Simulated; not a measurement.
Computed results, one entry a study.

```
InSb2N: relaxing a made-up structure
1.0
     3.28780    0.00000    0.00000
    -1.64390    2.84732    0.00000
     0.00000    0.00000   17.95081
Sb In N
4 2 2
Direct
  0.66667 0.33333 0.58704
  0.33333 0.66667 0.41296
  0.33333 0.66667 0.08704
  0.66667 0.33333 0.91296
  0.33333 0.66667 0.75000
  0.66667 0.33333 0.25000
  0.00000 0.00000 0.50000
  0.00000 0.00000 0.00000
# method: DFT, r2SCAN, plane-wave PAW, files of the set soft_1, scalar-relativistic, no spin, cell and ions relaxed at zero pressure; PAW set soft_1 (and 1 further level or step)
# program: unnamed code
# settings of one run: cutoff 500 eV, 9×9×2 k-mesh, Fermi-Dirac occupations, smearing width 0.05 eV, PAW set soft 1
# cost: 2 runs, 77 s in all on 4 threads of Intel Xeon 6975P-C (Granite Rapids), shared host (the runs of this entry)
# notes: Bands cross the Fermi level, so it is a metal or semimetal at this level. Spin-orbit coupling is left out, which can matter for elements this heavy.
# space group, relaxed: P6_3/mmc
# conventional cell: a = 3.288, b = 3.288, c = 17.951 Å; α = 90.0°, β = 90.0°, γ = 120.0°
# volume per atom: 21.01 Å³ (guess 20.24)
```

[Logs are printed without paths, hosts, clocks, repeated set-up lines and the standing remarks that a program may print on its own settings, such as how far it seeks lower states.]

[Hosts, paths, dates, database ids (printed as entryN), source tags and the programs' standing remarks are cut or masked in the printed files.]
